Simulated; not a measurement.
## LiBr (001) on LaNiO3(001): work function and capacitance: cost of one run

Plane-wave DFT, LDA, built-in PAW. The cell holds 25 atoms.

File input.yaml:

```yaml
crystal:
  lattice:
    - [3.8890873, 0.0, 0.0]
    - [0.0, 3.8890873, 0.0]
    - [0.0, 0.0, 41.0649415685]
  atoms:
    - { symbol: La, position: [0.0, 0.0, 0.2191650507] }
    - { symbol: O, position: [0.5, 0.5, 0.2191650507] }
    - { symbol: Ni, position: [0.5, 0.5, 0.2654475545] }
[... 16 atom lines left out ...]
    - { symbol: Li, position: [0.0, 0.0, 0.6469007517] }
    - { symbol: Br, position: [0.5, 0.5, 0.6469007517] }
    - { symbol: Li, position: [0.5, 0.5, 0.7138678505] }
    - { symbol: Br, position: [0.0, 0.0, 0.7138678505] }
    - { symbol: Li, position: [0.0, 0.0, 0.7808349493] }
    - { symbol: Br, position: [0.5, 0.5, 0.7808349493] }
kpoints:
  mp_grid: { grid: [10, 10, 1] }
hamiltonian:
  xc: lda
scf:
  occupations: { method: fermi_dirac, width: 0.1 }
  convergence: { dr2_threshold: 1.0e-09 }
efield:
  axis: 3
  dipole_correction: true
  ramp_position: 0.97
  ramp_width: 0.06
relax:
  f_tol: 0.01
  max_steps: 90
  constraints: [{ sites: [0, 1, 2, 3, 4] }]
output:
  write_potential: true
  write_density: true
  volumetric_format: npy
```

Launch:

```console
$ dft run input.yaml --threads 4 --pin off --max-ram 12288MiB --backend cpu --events-out ev --progress --plain --runs-dir out
```

The cutoff in use is 420 eV. For reference, a run of the same kind (17 atoms, 21 k-points, 93 bands and 8,989 plane waves; 160 SCF cycles) took 7.8 min and 1.5 GiB on the same hardware.

What time and memory should one allow on 4 threads of Arm Neoverse V1, shared host?

A cutoff of 420 eV is a sphere of radius 10.5 Å⁻¹, so a cell of 621 Å³ holds about V·G³/6π² = 12,138 plane waves. At two electrons a band, the 191 electrons need 96 bands, and 25 more are carried. Symmetry cuts the 10×10×1 mesh from 100 to 21 points. The run has 21 k-points, 121 bands and 12,241 plane waves. Taking the work of a cycle as k-points × spins × bands × plane waves, that is 1.8 times the reference, or 14 min at the reference's 160 cycles. The run needed 211 SCF cycles over 15 ionic steps, which makes it about 18 min. One copy of the wavefunctions takes 0.46 GiB at 16 bytes a coefficient, against 0.26 GiB in the reference; grids, projectors and work arrays come on top. Measured: about 20 min, with a peak of 2.5 GiB. The estimate holds within 25 %.

[Logs are printed without paths, hosts, clocks, repeated set-up lines and the standing remarks that a program may print on its own settings, such as how far it seeks lower states.]

[Hosts, paths, dates, database ids (printed as entryN), source tags and the programs' standing remarks are cut or masked in the printed files.]

[Maps of the electrostatic potential energy from the program leave out the sawtooth potential of an applied field or a dipole correction, so their vacuum need not be flat; planar profiles and work functions include it.]
